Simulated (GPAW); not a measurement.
Computed results, one entry a study.

## A Ta chain with an Al atom on top of one atom: transmission at several levels

The cell holds 16 atoms: 15 Ta and 1 Al. Its edges and angles: a = 9.000 Å, b = 9.000 Å, c = 36.000 Å, α = 90.0°, β = 90.0°, γ = 90.0°. Regions: left lead, 7 atoms (7 Ta); channel, 2 atoms (1 Ta and 1 Al); right lead, 7 atoms (7 Ta). Vacuum lies along a and b. The structure is stacked along c, and the current runs across the ab planes.

* method: GPAW LCAO, PAW setups; Landauer transmission from Green's functions with principal layers (ASE), zero bias (and 1 further level or step)
* program: GPAW 26.7.0
* settings of one run: DZP basis, PBE, grid spacing 0.2 Å, smearing width 0.1 eV, energies (-2, 2, 0.05) eV, broadening 0.0001 eV, 1×1×2 SCF mesh, 10 k-points along the leads, period 12 Å, temperature 500 K, bias (0.1, 0.2, 0.5, 1, 1.5, 2) V
* cost: 6 runs, 14 min in all on 1 thread of Arm Neoverse V2, shared host (the runs of this entry)
* notes: The geometry was built from estimated bond lengths and not relaxed, so the numbers describe this model structure. The run had no spin polarisation, so a magnetic state, which chains and small molecules with open shells often have, wasn’t tested. Spin-orbit coupling is left out, which matters for the heavy atoms here. The currents use the zero-bias T(E) throughout, which holds only while the bias is small against the distance to the nearest feature.
* conductance: 4.71 G₀
* transmission at the Fermi level, mean of the spins: 4.82

In the dzp basis the junction conducts 4.71 G₀ at 500 K, with T = 4.82 a spin at the Fermi level; the sz basis reaches that conductance within 10 %. At the Fermi level the three most open eigenchannels pass 1.00, 0.99 and 0.99.

[Hosts, paths, dates, database ids (printed as entryN), source tags and the programs' standing remarks are cut or masked in the printed files.]
